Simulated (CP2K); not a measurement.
Two runs for the O K edge of cyanoketene. Run A: CP2K XAS_TDP, all-electron GAPW, PBEh(45%), aug-cc-pVDZ, TDA, no relativity. Run B differs in one setting.

First lines with a strength over 0.0015. A:

| atom | energy (eV) | states | strength, one atom |
| --- | --- | --- | --- |
| O5 (bonded to C) | 528.31 | 1 | 0.0434 |
|  | 531.41 | 1 | 0.0280 |
|  | 533.64 | 1 | 0.0036 |
|  | 535.70 | 1 | 0.0077 |
|  | 535.88 | 2 | 0.0027 |

B:

| atom | energy (eV) | states | strength, one atom |
| --- | --- | --- | --- |
| O5 (bonded to C) | 510.85 | 1 | 0.0276 |
|  | 512.48 | 1 | 0.0154 |
|  | 513.43 | 1 | 0.0015 |
|  | 515.32 | 1 | 0.0038 |
|  | 515.55 | 1 | 0.0021 |

Q: Which was it: the functional, GW2X switched on, the basis, scalar relativity switched on?

The functional (functional from PBEh(45%) to PBE; the lines alone don't name the new value). A functional moves all lines by electronvolts and changes their spacings and strengths. Against PBEh(45%) in aug-cc-pVDZ, the leading line moves by -17.46 eV, to 510.85 eV; the strength of O5's goes from 0.0434 to 0.0276. The next line of O5 over the strength cut lies 1.63 eV higher, against 3.10.

What the underlying runs cost (CP2K, core-level spectrum, C3HNO, 6 atoms, basis aug-cc-pVDZ), all on 2 threads of Arm Neoverse V1, shared host:

| level | wall time |
| --- | --- |
| PBEh(45%), all-electron | 58 s |
| PBE, all-electron | 56 s |

[Hosts, paths, dates, database ids (printed as entryN), source tags and the programs' standing remarks are cut or masked in the printed files.]
